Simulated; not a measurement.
## Y2COF MXene monolayer in a perpendicular field

Aim: how the Y2COF MXene monolayer screens a field along its normal, and what the field does to its bands. A positive field points along +c.

Calculated with an electronic-structure code; plane-wave DFT, PBE-D3(BJ), built-in PAW (set soft_1); PAW set soft_1.

This is a report of a sequence of runs, with most program output left out.

## (1) The structure

The cell holds 5 atoms: 1 F, 2 Y, 1 C and 1 O. Its edges and angles: a = 3.478 Å, b = 3.478 Å, c = 41.184 Å, α = 90.0°, β = 90.0°, γ = 120.0°. Vacuum lies along c.

## (2) Relaxing the slab

The starting cell is a guess, so the in-plane lattice and the atoms are relaxed first, with the slab cut off from its images along the normal.

input.yaml

```yaml
crystal:
  lattice:
    - [3.47776, 0.0, 0.0]
    - [-1.73888, 3.0118285083, 0.0]
    - [0.0, 0.0, 41.1837308305]
  atoms:
    - { symbol: F, position: [0.3333333333, 0.6666666667, 0.4382798653] }
    - { symbol: "Y", position: [0.6666666667, 0.3333333333, 0.4645082543], spin: 1.0 }
    - { symbol: C, position: [0.0, 0.0, 0.4978280001] }
    - { symbol: "Y", position: [0.3333333333, 0.6666666667, 0.5311477458], spin: 1.0 }
    - { symbol: O, position: [0.6666666667, 0.3333333333, 0.5617201347] }
  periodic: [true, true, false]
magnetization:
  spin_polarized: true
kpoints:
  mp_grid: { grid: [12, 12, 1] }
hamiltonian:
  xc: pbe
  dispersion: d3bj
  pseudopotentials: { kind: paw, paw: { folder: soft_1 } }
scf:
  occupations: { method: fermi_dirac, width: 0.05 }
  convergence: { dr2_threshold: 1.0e-09 }
relax:
  f_tol: 0.004
  max_steps: 90
  cell: {}
output:
  write_potential: true
  write_density: true
  volumetric_format: npy
```

Run with:

```console
$ dft run input.yaml --threads 2 --pin off --max-ram 3072MiB --backend cpu --events-out ev --progress --plain --runs-dir out
```

It took 5.3 min on 2 threads of Arm Neoverse V1, shared host; peak memory 0.81 GiB.

Relaxation path:

| step | energy less that of the first step (eV) | largest force component (eV/Å) | volume (Å³) |
| --- | --- | --- | --- |
| 1 | 0.0000 | 4.9681 | 431.38 |
| 2 | -1.0867 | 2.7465 | 434.26 |
| 3 | -1.3592 | 1.1299 | 436.04 |
| 4 | -1.4493 | 0.1389 | 443.75 |
| 5 | -1.4509 | 0.0854 | 446.04 |
| 6 | -1.4515 | 0.0391 | 446.01 |
| 7 | -1.4515 | 0.0042 | 446.07 |
| 8 | -1.4515 | 0.0002 | 446.09 |
| 9* | -1.4559 | 0.0004 | 446.09 |
| 10 | -1.4559 | 0.0008 | 446.50 |
| 11* | -1.4559 | 0.0008 | 446.50 |

Relaxation steps marked * repeat the geometry before them on a plane-wave basis chosen anew for their cell, so energy and pressure can jump there.

Forces are held to the 6 operations that the run works with; a distortion that breaks them can't arise in this run.

| cell as run | before | after | change |
| --- | --- | --- | --- |
| a (Å) | 3.478 | 3.538 | +1.7 % |
| b (Å) | 3.478 | 3.538 | +1.7 % |

The atoms that moved most (Å, along periodic axes as changes of fractional coordinates times the final cell, across vacuum about the mean position):

| atom | dx | dy | dz | length |
| --- | --- | --- | --- | --- |
| Y4 | 0.000 | 0.000 | 0.368 | 0.368 |
| O5 | 0.000 | 0.000 | -0.170 | 0.170 |
| F1 | 0.000 | 0.000 | -0.121 | 0.121 |
| C3 | 0.000 | 0.000 | -0.082 | 0.082 |

Final coordinates:

```xyz
5
Lattice="3.5382 0.0000 0.0000 -1.7691 3.0642 0.0000 0.0000 0.0000 41.1837" Properties=species:S:1:pos:R:3
F     0.0000    2.0428   17.9292
Y     1.7691    1.0214   19.1343
C     0.0000    0.0000   20.4206
Y     0.0000    2.0428   22.2431
O     1.7691    1.0214   22.9638
```

Numbers from this step:

* energy at zero smearing: -9329.9740 eV
* total moment: 0.9996 μB
* site moments: 0.01039, 0.06102, 0.6274, 0.004697, 0.04445 μB

Site moment by atom:

| atom | site moment (μB) |
| --- | --- |
| F1 | 0.010 |
| Y2 | 0.061 |
| C3 | 0.627 |
| Y4 | 0.005 |
| O5 | 0.044 |

The lattice constant a goes from 3.478 to 3.538 Å.

## (3) Single point, field 0

A sawtooth potential applies the field, turning back in the middle of the vacuum. With the dipole correction the typed value is the field outside the slab. The induced dipole is small, so the SCF threshold is tight.

The cell differs from the one that the last finished run ended in (c 41.184 → 23.035 Å).

input.yaml

```yaml
crystal:
  lattice:
    - [3.5381942477, 0.0, 0.0]
    - [-1.7690971238, 3.064166102, 0.0]
    - [0.0, 0.0, 23.0345407847]
  atoms:
    - { symbol: F, position: [0.3333333333, 0.6666666667, 0.3907175786], spin: 0.01 }
    - { symbol: "Y", position: [0.6666666667, 0.3333333333, 0.4430311887], spin: 0.06 }
    - { symbol: C, position: [0.0, 0.0, 0.4988752402], spin: 0.63 }
    - { symbol: "Y", position: [0.3333333333, 0.6666666667, 0.5779963009] }
    - { symbol: O, position: [0.6666666667, 0.3333333333, 0.6092824214], spin: 0.04 }
magnetization:
  spin_polarized: true
kpoints:
  mp_grid: { grid: [18, 18, 1] }
  band_path:
    path: [[0, 0, 0], [0.5, 0, 0], [0.33333333, 0.33333333, 0], [0, 0, 0]]
    npoints: 16
hamiltonian:
  xc: pbe
  dispersion: d3bj
  pseudopotentials: { kind: paw, paw: { folder: soft_1 } }
scf:
  occupations: { method: fermi_dirac, width: 0.02585 }
  convergence: { dr2_threshold: 1.0e-10 }
efield:
  axis: 3
  dipole_correction: true
  ramp_position: 0.97
  ramp_width: 0.06
  amplitude: 0
output:
  dos: { projected: true, e_range: [-6, 5] }
  write_potential: true
  write_density: true
  volumetric_format: npy
  elf: true
```

It took 67 s on 2 threads; peak memory 0.8 GiB.

This step gave:

```
energy at zero smearing        : -9329.9751 eV
total moment                   : 1.0000 μB
site moments                   : 0.01011, 0.06145, 0.6284, 0.004716, 0.04390 μB
work function, upper face      : 5.614 eV
work function, lower face      : 4.542 eV
dipole along the normal        : -0.06424 e·Å
step between the vacuum levels : 1.072 eV
```

Running mean over a fixed 2.7 Å (it still follows the layers) of the planar mean; the ramp of the sawtooth is left out. The electron's electrostatic potential energy less the Fermi level by z:

| z (Å) | electron's electrostatic potential energy less the Fermi level (eV) |
| --- | --- |
| 3.5 | 4.54 |
| 4.0 | 4.54 |
| 4.5 | 4.54 |
| 5.0 | 4.54 |
| 5.5 | 4.54 |
| 6.0 | 4.54 |
| 6.5 | 4.51 |
| 7.0 | 4.37 |
| 7.5 | 3.44 |
| 8.0 | 1.64 |
| 8.5 | -0.767 |
| 9.0 | -3.86 |
| 9.5 | -6.41 |
| 10.0 | -7.77 |
| 10.5 | -7.82 |
| 11.0 | -6.59 |
| 11.5 | -5.34 |
| 12.0 | -5.19 |
| 12.5 | -6.27 |
| 13.0 | -6.69 |
| 13.5 | -6.16 |
| 14.0 | -5.05 |
| 14.5 | -2.52 |
| 15.0 | 0.780 |
| 15.5 | 3.78 |
| 16.0 | 5.24 |
| 16.5 | 5.54 |
| 17.0 | 5.60 |
| 17.5 | 5.61 |
| 18.0 | 5.61 |
| 18.5 | 5.61 |
| 19.0 | 5.61 |
| 19.5 | 5.61 |
| 20.0 | 5.61 |

The density of states has structure finer than the step of the table below, so its rows give means over 0.25 eV, whole bins alone (the curve runs from -6 to 1.99 eV). Peaks (eV: height): total -5.890: 12.4, -5.590: 26.3, -5.390: 16.3, -3.050: 8.29, -1.230: 8.97, -0.710: 8.44, -0.600: 14.8; up -5.920: 7.10, -5.610: 19.0, -5.390: 9.88, -3.110: 5.19, -1.840: 5.13, -1.700: 5.57, -0.600: 14.8; down -5.890: 7.91, -5.750: 5.33, -5.590: 18.1, -5.370: 11.7, -3.050: 6.15, -1.230: 8.59, -0.510: 5.91.

Table of density of states by energy, zero at the Fermi level; means over each step; values in states/eV a cell:

| energy (eV) | total | up | down |
| --- | --- | --- | --- |
| -5.75 | 6.45 | 3.43 | 3.02 |
| -5.50 | 12.2 | 5.97 | 6.24 |
| -5.25 | 1.21 | 0.329 | 0.885 |
| -5.00 | 0 | 0 | 0 |
| -4.75 | 0 | 0 | 0 |
| -4.50 | 0 | 0 | 0 |
| -4.25 | 0 | 0 | 0 |
| -4.00 | 0 | 0 | 0 |
| -3.75 | 0 | 0 | 0 |
| -3.50 | 0 | 0 | 0 |
| -3.25 | 2.00 | 1.62 | 0.376 |
| -3.00 | 4.94 | 2.08 | 2.85 |
| -2.75 | 2.83 | 1.47 | 1.36 |
| -2.50 | 4.10 | 2.14 | 1.96 |
| -2.25 | 6.06 | 3.39 | 2.67 |
| -2.00 | 3.45 | 1.17 | 2.28 |
| -1.75 | 3.07 | 2.50 | 0.574 |
| -1.50 | 0.670 | 0.670 | 0 |
| -1.25 | 2.46 | 0.394 | 2.07 |
| -1.00 | 1.59 | 0.546 | 1.05 |
| -0.75 | 5.25 | 3.97 | 1.28 |
| -0.50 | 5.53 | 3.70 | 1.83 |
| -0.25 | 1.74 | 0.324 | 1.42 |
| 0.00 | 1.35 | 0 | 1.35 |
| 0.25 | 1.79 | 0 | 1.79 |
| 0.50 | 1.32 | 0 | 1.32 |
| 0.75 | 0.135 | 0 | 0.135 |
| 1.00 | 0 | 0 | 0 |

Projected DOS per atom over height of the atomic layer and energy from the Fermi level. Layers: F Y C Y O from below.

Ten even steps from '_' (0.0 states/eV) to '@' (9.2 states/eV), each cell a mean:
```
__________
__________
__________
__________
____..____
__________
____::____
__..--____
____..____
__________
________..
________==
________--
________::
________..
__________
__________
__________
__________
__________
@@________
++________
```
Columns: height of the atomic layer (Å) from 9 to 14.0 (not evenly spaced); rows upwards: energy from the Fermi level (eV) from -5.96 to 1.96.

Projected DOS per atom, spin up over height of the atomic layer and energy from the Fermi level. Layers: F Y C Y O from below.

Values in states/eV, 22 rows by 5 columns, each cell a mean:
```
0.00 0.00 0.00 0.00 0.00
0.00 0.00 0.00 0.00 0.00
0.00 0.00 0.00 0.00 0.00
0.00 0.00 0.00 0.00 0.00
0.00 0.00 0.00 0.00 0.00
0.00 0.00 0.00 0.00 0.00
0.04 0.25 0.81 0.05 0.08
0.08 0.68 2.62 0.28 0.54
0.01 0.09 0.20 0.03 0.05
0.01 0.15 0.33 0.06 0.08
0.04 0.32 0.71 0.19 0.59
0.01 0.11 0.37 0.45 1.98
0.01 0.05 0.12 0.41 1.47
0.01 0.05 0.15 0.39 1.08
0.01 0.04 0.13 0.37 0.85
0.00 0.00 0.00 0.00 0.00
0.00 0.00 0.00 0.00 0.00
0.00 0.00 0.00 0.00 0.00
0.00 0.00 0.00 0.00 0.00
0.00 0.00 0.00 0.00 0.00
4.43 0.29 0.07 0.01 0.00
2.94 0.34 0.04 0.01 0.00
```
Columns: height of the atomic layer (Å) from 9 to 14.0 (not evenly spaced); rows upwards: energy from the Fermi level (eV) from -5.96 to 1.96.

Projected DOS per atom, spin down over height of the atomic layer and energy from the Fermi level. Layers: F Y C Y O from below.

Ten even steps from '_' (0.00 states/eV) to '@' (4.81 states/eV), each cell a mean:
```
__________
__________
__________
__________
____::____
____..____
____::____
____..____
__....____
__________
________..
________==
________::
______..::
__________
__________
__________
__________
__________
__________
@@________
++________
```
Columns: height of the atomic layer (Å) from 9 to 14.0 (not evenly spaced); rows upwards: energy from the Fermi level (eV) from -5.96 to 1.96.

Deep bands are left out, so band numbers here count from the lowest band kept and differ from the log's. The electronic bands at the labelled points (eV, zero at the Fermi level; # counts the bands kept):

| point | up #6 | up #7 | up #8 | up #9 | down #7 | down #8 | down #9 | down #10 |
| --- | --- | --- | --- | --- | --- | --- | --- | --- |
| Γ | -2.77 | -1.10 | -0.28 | -0.28 | -2.67 | -0.87 | 0.67 | 0.67 |
| halfway | -2.40 | -1.48 | -0.58 | -0.49 | -2.28 | -0.84 | -0.22 | 0.47 |
| M | -2.02 | -1.69 | -0.82 | -0.59 | -1.76 | -1.24 | -0.54 | 0.39 |
| halfway | -2.04 | -1.85 | -0.87 | -0.67 | -1.90 | -1.23 | -0.52 | 0.11 |
| K | -2.34 | -1.82 | -0.86 | -0.82 | -2.19 | -1.22 | -0.54 | -0.11 |
| halfway | -2.28 | -1.56 | -0.68 | -0.55 | -2.14 | -0.91 | -0.21 | 0.22 |
| Γ | -2.77 | -1.10 | -0.28 | -0.28 | -2.67 | -0.87 | 0.67 | 0.67 |

Spin density in the ca plane at fractional y = 0.333, with atoms of Y and O within 0.2 Å of it.

Ten even steps from '0' (-0.001 e/Å³) to '9' (0.070 e/Å³), each cell a mean:
```
00000000000000000000001112443200000000000000
00000000000000000000002311111000012210000000
00000000000000000000000121000000069930000000
00000000000000000000002221000000046620000000
00000000000000000000002212332100000000000000
00000000000000000000000012564210000000000000
00000000000000000000000013697410000000000000
00000000000000000000000013797410000000000000
00000000000000000000000013676310000000000000
```
Columns run along c (16.0 Å, from fractional 0.07 to 0.76 of the cell), rows up along a (3.5 Å). Atoms in or near the plane, at fractional coordinates: Y at (0.44, 0.67), O at (0.61, 0.67).

Electrostatic potential energy in the ca plane at fractional y = 0.333, with atoms of Y and O within 0.2 Å of it. With pseudopotentials it is smooth inside the atoms' cores, unlike the true potential.

Ten even steps from '0' (-43 eV) to '9' (5 eV), each cell a mean:
```
99999999987534688999888899999999999999999999
99999999885100168999984259999999999999999999
99999999873000048999961018999999999999999999
99999999874000048999972028999999999999999999
99999999986311378999987689999999999999999999
99999999998766789998888899999999999999999999
99999999999888999998767899999999999999999999
99999999999989999988766889999999999999999999
99999999998888899998777899999999999999999999
```
Columns run along c (16.0 Å, from fractional 0.25 to 0.94 of the cell; values clipped at the 3rd and 97th percentile), rows up along a (3.5 Å). Atoms in or near the plane, at fractional coordinates: Y at (0.44, 0.67), O at (0.61, 0.67).

Valence density in the ca plane at fractional y = 0.333, with atoms of Y and O within 0.2 Å of it. It is the smooth field of the valence electrons, not physical close to the nuclei.

Values in e/Å³, 5 rows by 16 columns, each cell a mean:
```
0.0 0.0 0.0 0.0 0.0 0.0 0.3 1.7 0.5 0.1 0.3 1.3 0.1 0.0 0.0 0.0
0.0 0.0 0.0 0.0 0.0 0.0 0.7 3.2 1.1 0.1 0.8 5.3 0.4 0.0 0.0 0.0
0.0 0.0 0.0 0.0 0.0 0.0 0.3 1.8 0.5 0.1 0.3 1.4 0.2 0.0 0.0 0.0
0.0 0.0 0.0 0.0 0.0 0.0 0.2 0.2 0.3 0.2 0.3 0.2 0.0 0.0 0.0 0.0
0.0 0.0 0.0 0.0 0.0 0.0 0.2 0.2 0.3 0.2 0.3 0.2 0.0 0.0 0.0 0.0
```
Columns run along c (16.0 Å, from fractional 0.12 to 0.82 of the cell), rows up along a (3.5 Å). Atoms in or near the plane, at fractional coordinates: Y at (0.44, 0.67), O at (0.61, 0.67).

The work function of the upper face is 5.61 eV.

## (4) Single point, field 0.1 V/Å

input.yaml: that of step 3 with these lines changed.

```diff
@@ -28,7 +28,6 @@
   dipole_correction: true
-  ramp_position: 0.97
-  ramp_width: 0.06
-  amplitude: 0
+  ramp_position: 0.9513
+  ramp_width: 0.1183
+  amplitude: 0.1
 output:
-  dos: { projected: true, e_range: [-6, 5] }
   write_potential: true
@@ -36,2 +35 @@
   volumetric_format: npy
-  elf: true
```

The job ended after 60 s (2 threads; peak memory 0.8 GiB).

The dipole is -0.0311 e·Å, 0.0331 e·Å from its value without field.

## (5) Atoms held, field -0.1 V/Å

input.yaml: that of step 4 with these lines changed.

```diff
@@ -30,3 +30,3 @@
   ramp_width: 0.1183
-  amplitude: 0.1
+  amplitude: -0.1
 output:
```

The job ended after 58 s (2 threads; peak memory 0.8 GiB).

The dipole is -0.0973 e·Å, -0.0331 e·Å from its value without field.

## (6) Response, atoms held

This step: plane-wave DFT, PBE-D3(BJ), built-in PAW (set soft_1); response to a field along the normal, atoms held; PAW set soft_1.

The dipoles give the slope, and the difference of two potentials shows where the field is screened.

Numbers from this step:

```
equivalent conductor thickness p/(ε₀AE) : 5.526 Å
distance between the outer atoms        : 5.035 Å
```

Dipole of the cell against applied field:

| applied field (V/Å) | dipole of the cell (e·Å) |
| --- | --- |
| -0.1000 | -0.0973 |
| 0.0000 | -0.0642 |
| 0.1000 | -0.0311 |

The total moment stays at 1.000 μB for applied field from -0.1 to 0.1 V/Å.

Local field over the applied field, running mean. From the potentials at -0.1 and 0.1 V/Å; running mean over 2.5 Å. The local field over applied field by z:

| z (Å) | local field over applied field |
| --- | --- |
| 4.5 | 1.000 |
| 5.0 | 0.999 |
| 5.5 | 0.998 |
| 6.0 | 0.994 |
| 6.5 | 0.980 |
| 7.0 | 0.942 |
| 7.5 | 0.862 |
| 8.0 | 0.750 |
| 8.5 | 0.617 |
| 9.0 | 0.473 |
| 9.5 | 0.330 |
| 10.0 | 0.222 |
| 10.5 | 0.146 |
| 11.0 | 0.100 |
| 11.5 | 0.0907 |
| 12.0 | 0.102 |
| 12.5 | 0.115 |
| 13.0 | 0.142 |
| 13.5 | 0.199 |
| 14.0 | 0.294 |
| 14.5 | 0.432 |
| 15.0 | 0.598 |
| 15.5 | 0.755 |
| 16.0 | 0.881 |
| 16.5 | 0.952 |
| 17.0 | 0.983 |
| 17.5 | 0.994 |
| 18.0 | 0.998 |
| 18.5 | 0.999 |
| 19.0 | 1.000 |

Electrons, planar mean, per unit field. The induced electron density by z:

| z (Å) | induced electron density (e/Å³ per V/Å) |
| --- | --- |
| 4.03 | 2.6e-7 |
| 4.46 | 7.7e-7 |
| 4.89 | 1.9e-6 |
| 5.18 | 3.7e-6 |
| 5.61 | 1.0e-5 |
| 6.05 | 2.8e-5 |
| 6.48 | 7.8e-5 |
| 6.91 | 2.1e-4 |
| 7.20 | 4.1e-4 |
| 7.63 | 0.00101 |
| 8.06 | 0.00216 |
| 8.49 | 0.00263 |
| 8.93 | 0.00121 |
| 9.36 | 0.00128 |
| 9.65 | 8.5e-4 |
| 10.08 | 0.00145 |
| 10.51 | 9.8e-4 |
| 10.94 | 7.7e-5 |
| 11.37 | -6.4e-5 |
| 11.66 | 1.4e-4 |
| 12.09 | -0.00107 |
| 12.53 | -6.8e-4 |
| 12.96 | 7.7e-4 |
| 13.39 | 4.3e-4 |
| 13.68 | -9.3e-4 |
| 14.11 | -0.00119 |
| 14.54 | -0.00303 |
| 14.97 | -0.00311 |
| 15.40 | -0.00181 |
| 15.84 | -8.5e-4 |
| 16.12 | -4.9e-4 |
| 16.56 | -2.0e-4 |
| 16.99 | -7.6e-5 |
| 17.42 | -2.8e-5 |
| 17.85 | -9.8e-6 |
| 18.14 | -4.8e-6 |
| 18.57 | -1.7e-6 |
| 19.00 | -5.4e-7 |

By hand: between -0.1 and 0.1 V/Å the dipole changes by 0.06622 e·Å, a slope of 0.3311 e·Å²/V. A perfect conductor of thickness t has p = ε₀AEt, so t = 180.95 × 0.3311 / 10.842 = 5.53 Å (e/ε₀ = 180.95 V·Å, A in Å²).

The induced dipole is that of a conductor 5.53 Å thick.

## (7) Outcome

```json
{
 "gap without field": "none",
 "work function, upper face": "5.61 eV",
 "step between the vacuum levels": "1.07 eV",
 "equivalent conductor thickness, atoms held": "5.53 Å"
}
```

**Reading.** The induced dipole equals that of a perfect conductor 5.53 Å thick, while the outer atoms lie 5.03 Å apart. The two faces differ: the vacuum level above lies 1.07 eV higher than the one below. There is no gap over 0.03 eV, with or without the field. For an open d or f shell that can be the fault of a semilocal functional without a Hubbard term. The magnetic order is the one reached from the typed start; other orders were not compared. Spin-orbit coupling is left out. The MXene's terminations sit over the metal atoms of its far layer; the site over carbon or nitrogen, which some compounds prefer, was not run.

[Logs are printed without paths, hosts, clocks, repeated set-up lines and the standing remarks that a program may print on its own settings, such as how far it seeks lower states.]

[Hosts, paths, dates, database ids (printed as entryN), source tags and the programs' standing remarks are cut or masked in the printed files.]

[Maps of the electrostatic potential energy from the program leave out the sawtooth potential of an applied field or a dipole correction, so their vacuum need not be flat; planar profiles and work functions include it.]

[The density of states shown here was stored with 400 of the rows of the run's finer table, so its peaks can read low, often by over a quarter, or be missed, and its means over a window can be off by a tenth or more.]
